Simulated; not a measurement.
# Na3Bi (model cell, started as anti-ReO3 type): phonons and vibrational spectra, part 2 of 2

How does Na3Bi (model cell, started as anti-ReO3 type) vibrate, and is this structure a minimum?

DFT PBEsol, scalar-relativistic, plane waves, PAW; PAW set soft_1.

So far: Set-up; Bringing the structure to rest.

The structure was built from a prototype and need not be the compound's stable phase.

In doubt: the program warns that the response may not be converged on this k-mesh (steps 4, 6), which bears on the force constants and all frequencies.

## (3) Tight relaxation, k-mesh 6×6×6

Phonons need a cell at rest on their own settings, so the relaxation is repeated with tight tolerances on forces and stress, using the mesh and the filling of the phonon run that follows.

Input file input.yaml:

```yaml
crystal:
  lattice:
    - [6.0520286856, 0.0, 0.0]
    - [0.0, 6.0520286856, 0.0]
    - [0.0, 0.0, 6.0520286856]
  atoms:
    - { symbol: Bi, position: [0.0, 0.0, 0.0] }
    - { symbol: Na, position: [0.5, 0.0, 0.0] }
    - { symbol: Na, position: [0.0, 0.5, 0.0] }
    - { symbol: Na, position: [0.0, 0.0, 0.5] }
kpoints:
  mp_grid: { grid: [6, 6, 6] }
hamiltonian:
  xc: pbesol
  pseudopotentials: { kind: paw, paw: { folder: soft_1 }, xc_functional: pbe }
scf:
  occupations: { method: fixed }
output:
  forces: true
  stress: true
  eigenvalues: true
relax:
  adjacent_minimum: "off"
  f_tol: 0.001
  max_steps: 60
  cell: { stress_tol: 0.01 }
```

Started as:

```
dft run input.yaml --threads 4 --pin off --max-ram 10240MiB --backend cpu --events-out ev --progress --plain --runs-dir out
```

Numbers of over 12 decimals in the logs are rounded to 6 here.

What it wrote:

```text
[...]
Crystal: 4 atoms, lattice volume = 221.668 Å³
Basis set: ecut = 420 eV, 4385 PW (Γ), exchange–correlation on 90×90×90 points (8 copies of the dense FFT grid, shifted against one another)
Bands: 26, of which v1, the nominal top of the filled ones, is band 21 counted from 1 (20 counted from 0)
Symmetry: 48 space group operations
[...]
k-points: 20 of 216
[...]
--- Relaxed structure (2 steps of the walk, 2 accepted, 1 SCFs on fresh bases) ---
[...]
cell:  # Å, volume = 221.7820 Å³
    - [6.053067, 0, 0]
    - [0, 6.053067, 0.0]
    - [0, 0.0, 6.053067]
  atoms:
    - { symbol: Bi, position: [0, 0, 0] }
    - { symbol: Na, position: [0.500000, 0, 0] }
    - { symbol: Na, position: [0, 0.500000, 0] }
    - { symbol: Na, position: [0, 0, 0.500000] }
[key lines of the parts left out:]
SCF converged after 6 iterations
Free energy (F): -16672.778116 eV
Fermi energy:    0.493126 eV
P = ⅓ Tr σ = 0.0079 GPa (0.079 kbar)
```

It took 5.6 s on 4 threads of Intel Xeon Platinum 8488C (Sapphire Rapids), shared host; peak memory 0.64 GiB; 20 s of CPU time.

Little changed from the start: no atom moved by 0.005 Å and no cell edge by 0.1 %.

This step gave:

| Quantity | Value |
| --- | --- |
| pressure | 0.007930 GPa |
| volume per atom | 55.45 Å³ |
| direct gap on mesh | 0.5410 eV |

The forces vanish by symmetry and the pressure is 0.008 GPa, within the tolerances set. The cell now holds 55.45 Å³/atom.

## (4) A first phonon run

The phonons are first tried on the mesh that the gap suggested.

input.yaml, the sections that differ from step 3:

```yaml
crystal:
  lattice:
    - [6.0530666295, 0.0, 0.0]
    - [0.0, 6.0530666295, 0.0]
    - [0.0, 0.0, 6.0530666295]
  atoms:
    - { symbol: Bi, position: [0.0, 0.0, 0.0] }
    - { symbol: Na, position: [0.5, 0.0, 0.0] }
    - { symbol: Na, position: [0.0, 0.5, 0.0] }
    - { symbol: Na, position: [0.0, 0.0, 0.5] }
output:
  eigenvalues: true
phonons:
  method: dfpt
  dielectric: true
  rigid_motions: translations
# kpoints, hamiltonian, scf: as in step 3
# relax: removed
```

What it wrote:

```text
[...]
Crystal: 4 atoms, lattice volume = 221.782 Å³
Basis set: ecut = 420 eV, 4385 PW (Γ), exchange–correlation on 90×90×90 points (8 copies of the dense FFT grid, shifted against one another)
Bands: 26, of which v1, the nominal top of the filled ones, is band 21 counted from 1 (20 counted from 0)
Symmetry: 48 space group operations
k-points: 80 of 216 (irreducible under 2 space group operations, time reversal used)
[...]
optical modes at Γ + LO–TO along q̂ = [1.0000, 0.0000, 0.0000]:
      ω (cm⁻¹)  modes    IR ((D/Å)²/amu)
[...]
optical modes at Γ + LO–TO along q̂ = [0.0000, 1.0000, 0.0000]:
      ω (cm⁻¹)  modes    IR ((D/Å)²/amu)
[...]
optical modes at Γ + LO–TO along q̂ = [0.0000, 0.0000, 1.0000]:
      ω (cm⁻¹)  modes    IR ((D/Å)²/amu)
[...]
53.52      2             0.1074
         54.24      1             0.0433
        213.57      2             5.9559
        224.64      1             2.9883
[key lines of the parts left out:]
SCF converged after 11 iterations
Free energy (F): -16672.778116 eV
Fermi energy:    0.493125 eV
```

Wall time 74 s (4 threads); peak memory 2 GiB.

Numbers from this step:

```
sum-rule residual before enforcement                    : 4.33e-5 eV/Å²
miss of the charge sum rule                             : 9.86e-4 e
estimated error of the dielectric tensor                : 0.02619
estimated error of the Born charges                     : 0.01991 e
point group                                             : m-3m
highest optical mode at the zone centre (no LO-TO term) : 213.6 cm⁻¹
lowest optical zone-centre mode                         : 50.26 cm⁻¹
mean high-frequency dielectric constant                 : 5.914
largest Born charge (third of the trace)                : -1.839 e
mean static dielectric constant                         : 6.723
top of the zone-centre spectrum with the field          : 224.6 cm⁻¹
```

The highest optical mode at Γ without the field comes at 213.6 cm⁻¹, but the log warns of the mesh: “the force constants stand on the 6×6×6 k-mesh, whose period is 9.39 times the interband length at k = (0.0000, 0.0000, 0.0000), direct gap 0.541 eV, under 14: take them and everything formed from them as unconverged”.

## (5) Tight relaxation, k-mesh 10×10×10

The k mesh is raised to 10×10×10 since a zone-centre run on the first mesh warned that it was too coarse for the force constants, and the cell is relaxed again on it.

input.yaml, the sections that differ from step 4:

```yaml
kpoints:
  mp_grid: { grid: [10, 10, 10] }
output:
  forces: true
  stress: true
  eigenvalues: true
relax:
  adjacent_minimum: "off"
  f_tol: 0.001
  max_steps: 60
  cell: { stress_tol: 0.01 }
# crystal, hamiltonian, scf: as in step 4
# phonons: removed
```

What it wrote:

```text
[...]
Crystal: 4 atoms, lattice volume = 221.782 Å³
Basis set: ecut = 420 eV, 4385 PW (Γ), exchange–correlation on 90×90×90 points (8 copies of the dense FFT grid, shifted against one another)
Bands: 26, of which v1, the nominal top of the filled ones, is band 21 counted from 1 (20 counted from 0)
Symmetry: 48 space group operations
[...]
k-points: 56 of 1000
[...]
--- Relaxed structure (1 steps of the walk, 1 accepted, 1 SCFs on fresh bases) ---
[...]
cell:  # Å, volume = 221.7820 Å³
    - [6.0530666295, 0.0, 0.0]
    - [0.0, 6.0530666295, 0.0]
    - [0.0, 0.0, 6.0530666295]
  atoms:
    - { symbol: Bi, position: [0.0, 0.0, 0.0] }
    - { symbol: Na, position: [0.5, 0.0, 0.0] }
    - { symbol: Na, position: [0.0, 0.5, 0.0] }
    - { symbol: Na, position: [0.0, 0.0, 0.5] }
[key lines of the parts left out:]
SCF converged after 6 iterations
Free energy (F): -16672.779435 eV
Fermi energy:    0.490404 eV
P = ⅓ Tr σ = 0.0070 GPa (0.070 kbar)
```

Wall time 8.7 s (4 threads); peak memory 0.76 GiB; 32 s of CPU time.

Little changed from the start: no atom moved by 0.005 Å and no cell edge by 0.1 %.

This step gave:

| Property | Result |
| --- | --- |
| pressure | 0.007038 GPa |
| gap on the k-mesh | 0.3474 eV |
| direct gap on mesh | 0.5422 eV |

The forces vanish by symmetry and the pressure is 0.007 GPa, within the tolerances set. The cell now holds 55.45 Å³/atom.

## (6) Zone-centre response

The zone centre is the only wavevector solved here; it holds the modes that light can see, as far as symmetry allows. The response to a homogeneous field gives the Born charges and the dielectric tensor.

input.yaml, as its differences from that of step 5:

```diff
@@ -18,9 +18,6 @@
 output:
-  forces: true
-  stress: true
   eigenvalues: true
-relax:
-  adjacent_minimum: "off"
-  f_tol: 0.001
-  max_steps: 60
-  cell: { stress_tol: 0.01 }
+phonons:
+  method: dfpt
+  dielectric: true
+  rigid_motions: translations
```

What it wrote:

```text
[...]
Crystal: 4 atoms, lattice volume = 221.782 Å³
Basis set: ecut = 420 eV, 4385 PW (Γ), exchange–correlation on 90×90×90 points (8 copies of the dense FFT grid, shifted against one another)
Bands: 26, of which v1, the nominal top of the filled ones, is band 21 counted from 1 (20 counted from 0)
Symmetry: 48 space group operations
k-points: 312 of 1000 (irreducible under 2 space group operations, time reversal used)
[...]
SCF iter   1: F=—  HF=-16673.562789 eV  |F-HF|=—  |Δ(HF+E_count)|=         —  Δρ=2.82e-2  dr2=1.86e0  ethr=3.10e-3  ⟨swp⟩=5.0  Hψ=33023  notcnv=0  defer=771
[...]
SCF iter  11: F=-16672.779435 eV  HF=-16672.779435 eV  |F-HF|=1.06e-10  |Δ(HF+E_count)|=   1.99e-9  Δρ=4.56e-8  dr2=4.40e-12  ethr=1.00e-12  ⟨swp⟩=14.4  Hψ=50733  notcnv=0
SCF 1 converged in 11 iterations: F = -16672.779435 eV  dr2 = 4.40e-12
[...]
Bands: 22, of which v1, the nominal top of the filled ones, is band 21 counted from 1 (20 counted from 0)
k-points: 56 of 1728
[...]
Eigensolver: Dense (56 Hₖ)
SCF iter   1: F=—  HF=-16672.773066 eV  |F-HF|=—  |Δ(HF+E_count)|=         —  Δρ=3.40e-5  dr2=9.27e-7  ethr=1.00e-1
[...]
SCF iter   3: F=-16672.773067 eV  HF=-16672.773067 eV  |F-HF|=1.77e-8  |Δ(HF+E_count)|=   4.63e-7  Δρ=1.93e-6  dr2=1.92e-8  ethr=6.08e-10
SCF 1 converged in 3 iterations: F = -16672.773067 eV  dr2 = 1.92e-8
[...]
WARN: field response: inside a basis, on 12×12×12 points, no mesh in reach settles it: take ε∞, Z* and everything formed from them with what they may err, as stated (eps_inf_uncertainty, zstar_uncertainty_e), and compare with field_mesh: kpoints on a denser kpoints.mp_grid
[...]
SCF converged after 11 iterations
Free energy (F): -16672.779435 eV
[...]
Internal energy: -16672.779435 eV  (E = F + TS)
E sigma→0 (E₀):  -16672.779435 eV
Fermi energy:    0.490405 eV
[...]
--- Band table (eV; the first three rows and the last of 312) ---
  k-point 0: bands = [... 17 lower, -8.6068, 0.2956, 0.2956, 0.2956, 0.8378, 3.5675, 3.5675, 5.7495, ... 1 higher]
  k-point 1: bands = [... 17 lower, -8.6028, 0.1016, 0.3050, 0.3050, 1.0209, 3.6076, 3.6443, 5.5410, ... 1 higher]
  k-point 2: bands = [... 17 lower, -8.5922, -0.2068, 0.3301, 0.3301, 1.3127, 3.7268, 3.7652, 5.1547, ... 1 higher]
  k-point 311: bands = [... 17 lower, -8.4816, -0.2963, -0.2963, -0.2963, 2.7565, 2.7565, 2.7565, 3.9948, ... 1 higher]
[...]
ASR residual: 4.375e-5 → 0.000e0 eV/Å²; symmetrization residual: 1.378e-5 eV/Å²
  ASR residual per site (eV/Å²): 4.38e-5 2.07e-5 2.07e-5 2.07e-5
[...]
ε∞ (high-frequency dielectric tensor):
        5.895980     0.000000    -0.000000
        0.000000     5.895980     0.000000
       -0.000000     0.000000     5.895980
  ε⁰ (static dielectric tensor: ions relaxed, cell fixed):
        6.704969     0.000000    -0.000000
        0.000000     6.704969     0.000000
       -0.000000     0.000000     6.704969
  ε⁰ − ε∞ (ionic part):
        0.808989     0.000000    -0.000000
        0.000000     0.808989     0.000000
       -0.000000     0.000000     0.808989
[...]
Born effective charges Z* (e; rows j = field, columns β = displacement):
    site 0:
        -1.83943   -0.00000    0.00000
        -0.00000   -1.83943    0.00000
        -0.00000    0.00000   -1.83943
    site 1:
         1.62002    0.00000    0.00000
        -0.00000    0.10970    0.00000
        -0.00000    0.00000    0.10970
    site 2:
         0.10970    0.00000    0.00000
        -0.00000    1.62002    0.00000
        -0.00000    0.00000    0.10970
    site 3:
         0.10970   -0.00000    0.00000
         0.00000    0.10970    0.00000
         0.00000    0.00000    1.62002
  Z* charge neutrality: 2.289e-4 e pre-enforcement
  solved inside a basis spanned on kpoints, on 12×12×12 k-points, which do not settle them: ε∞ is read to err by 4.3e-2, Z* by 2.5e-2 e (field_mesh: kpoints solves on kpoints); Z* is corrected for what the basis lacks
  optical modes at Γ without the LO–TO term, one row a degenerate level:
      ω (cm⁻¹)  modes    IR ((D/Å)²/amu)
         50.15      3             0.0000
         53.53      3             0.1621
        213.59      3             8.9321
  optical modes at Γ + LO–TO along q̂ = [1.0000, 0.0000, 0.0000]:
      ω (cm⁻¹)  modes    IR ((D/Å)²/amu)
         50.15      3             0.0000
         53.53      2             0.1081
         54.27      1             0.0436
        213.59      2             5.9547
        224.69      1             2.9878
  optical modes at Γ + LO–TO along q̂ = [0.0000, 1.0000, 0.0000]:
      ω (cm⁻¹)  modes    IR ((D/Å)²/amu)
         50.15      3             0.0000
         53.53      2             0.1081
         54.27      1             0.0436
        213.59      2             5.9547
        224.69      1             2.9878
  optical modes at Γ + LO–TO along q̂ = [0.0000, 0.0000, 1.0000]:
      ω (cm⁻¹)  modes    IR ((D/Å)²/amu)
         50.15      3             0.0000
         53.53      2             0.1081
         54.27      1             0.0436
        213.59      2             5.9547
        224.69      1             2.9878
```

Wall time 3.9 min (4 threads); peak memory 5.8 GiB; 14 min of CPU time.

This step gave:

```
sum-rule residual before enforcement           : 4.38e-5 eV/Å²
miss of the charge sum rule                    : 2.29e-4 e
estimated error of the dielectric tensor       : 0.04330
estimated error of the Born charges            : 0.02466 e
lowest optical zone-centre mode                : 50.15 cm⁻¹
mean high-frequency dielectric constant        : 5.896
mean static dielectric constant                : 6.705
top of the zone-centre spectrum with the field : 224.7 cm⁻¹
```

Without the LO-TO term. Patterns of degenerate modes are one choice out of their space. Modes at Γ, with each element's share of the kinetic energy:

| mode | frequency (cm⁻¹) | symmetry | Bi % | Na % |
| --- | --- | --- | --- | --- |
| 1 | 0.0 | acoustic | 75 | 25 |
| 2 | 0.0 | acoustic | 75 | 25 |
| 3 | 0.0 | acoustic | 75 | 25 |
| 4 | 50.1 | T2u | 0 | 100 |
| 5 | 50.1 | T2u | 0 | 100 |
| 6 | 50.1 | T2u | 0 | 100 |
| 7 | 53.5 | T1u | 16 | 84 |
| 8 | 53.5 | T1u | 16 | 84 |
| 9 | 53.5 | T1u | 16 | 84 |
| 10 | 213.6 | T1u | 9 | 91 |
| 11 | 213.6 | T1u | 9 | 91 |
| 12 | 213.6 | T1u | 9 | 91 |

Displacements in mode 6 (50.1 cm⁻¹), the largest set to 1:
```
Bi1  0.00  0.00  0.00
Na2  0.00 -0.04  1.00
Na3  0.07  0.00 -1.00
Na4 -0.07  0.04  0.00
```

Displacements in mode 8 (53.5 cm⁻¹), the largest set to 1:
```
Bi1  0.00  0.12 -0.20
Na2  0.00 -0.58  1.00
Na3 -0.02  0.08  1.00
Na4 -0.02 -0.58 -0.15
```

High-frequency dielectric tensor, which the program warns is not settled by the k meshes in reach. Tensor:

|  | x | y | z |
| --- | --- | --- | --- |
| x | 5.896 | 0 | 0 |
| y | 0 | 5.896 | 0 |
| z | 0 | 0 | 5.896 |

Static dielectric tensor, which the program warns is not settled by the k meshes in reach. Tensor:

|  | x | y | z |
| --- | --- | --- | --- |
| x | 6.705 | 0 | 0 |
| y | 0 | 6.705 | 0 |
| z | 0 | 0 | 6.705 |

Optical modes at the zone centre, without and with the macroscopic field of the longitudinal modes; each column is sorted by frequency, so a row need not hold one and the same mode. Modes with and without the field, by row:

| rank among optical modes | no field (cm⁻¹) | q along (1, 0, 0) (cm⁻¹) |
| --- | --- | --- |
| 1 | 50.1 | 50.1 |
| 2 | 50.1 | 50.1 |
| 3 | 50.1 | 50.1 |
| 4 | 53.5 | 53.5 |
| 5 | 53.5 | 53.5 |
| 6 | 53.5 | 54.3 |
| 7 | 213.6 | 213.6 |
| 8 | 213.6 | 213.6 |
| 9 | 213.6 | 224.7 |

Born charge (rows field, columns displacement) (e), principal values of the symmetric part by kind of site:

| atom | atoms with these values | low | middle | high | mean |
| --- | --- | --- | --- | --- | --- |
| Bi1 | 1 | -1.84 | -1.84 | -1.84 | -1.84 |
| Na2 | 3 | 0.11 | 0.11 | 1.62 | 0.61 |

In full for Na2:

```
1.62 0.00 0.00
0.00 0.11 0.00
0.00 0.00 0.11
```

Transverse modes. Lines of the infrared spectrum (strongest = 100):

| position (cm⁻¹) | label | relative intensity |
| --- | --- | --- |
| 50 | T2u | 0.0 |
| 54 | T1u | 1.8 |
| 214 | T1u | 100 |

Before it was imposed, the acoustic sum rule was missed by 4.4e-5 eV/Å² and the charge sum rule by 2.3e-4 e. Small misses are needed for a sound result but don't prove that mesh and cutoff are converged. Against the first mesh the highest mode moved by +0.0 cm⁻¹. The lowest optical mode is real, 50.1 cm⁻¹.

The log warns of the k mesh: “the force constants stand on the 10×10×10 k-mesh, whose period is 11.77 times the interband length at k = (0.0000, 0.0000, 0.0000), direct gap 0.542 eV, under 14: take them and everything formed from them as unconverged”.

## (7) Summary of results

```json
{"space group after relaxation (within 0.01 Å)": "Pm-3m", "volume per atom": "55.4 Å³", "gap on the k-mesh": "0.347 eV", "highest optical mode at the zone centre (no LO-TO term)": "214 cm⁻¹", "top of the zone-centre spectrum with the field": "225 cm⁻¹", "lowest optical zone-centre mode": "50.1 cm⁻¹", "mean high-frequency dielectric constant": "5.90", "mean static dielectric constant": "6.71", "largest Born charge (third of the trace)": "-1.84 e", "imaginary modes at Γ (the only wavevector solved)": "none"}
```

In words: The structure is stable against zone-centre distortions, since no mode there is imaginary; other wavevectors were not solved, so zone-boundary instabilities are untested. Without the field, the optical modes at Γ span 50 to 214 cm⁻¹. No dispersion was computed. The highest mode in this list at Γ, 213.6 cm⁻¹, is mostly motion of Na (91 % of the kinetic energy). With the macroscopic field of the longitudinal modes the top of the zone-centre spectrum lies at 225 cm⁻¹, against 214 cm⁻¹ without it. Lattice motion raises the mean dielectric constant from 5.896 to 6.705. The strongest infrared line is at 214 cm⁻¹. With the field response the log warns that the k mesh is coarse for the force constants too, so the frequencies may not be converged. In at least one run the field response is not settled by the k meshes in reach, so its dielectric tensor, Born charges and longitudinal modes are rough. Spin-orbit coupling is left out, which can matter for the heavy elements here. The PAW files were made for PBE and serve the other functionals too. The starting cell was built on a prototype and not taken from a measurement, so the phase need not exist. These are harmonic frequencies at zero temperature: anharmonic shifts, linewidths and thermal expansion are left out.

[Logs are printed without paths, hosts, clocks, repeated set-up lines and the standing remarks that a program may print on its own settings, such as how far it seeks lower states.]

[Hosts, paths, dates, database ids (printed as entryN), source tags and the programs' standing remarks are cut or masked in the printed files.]
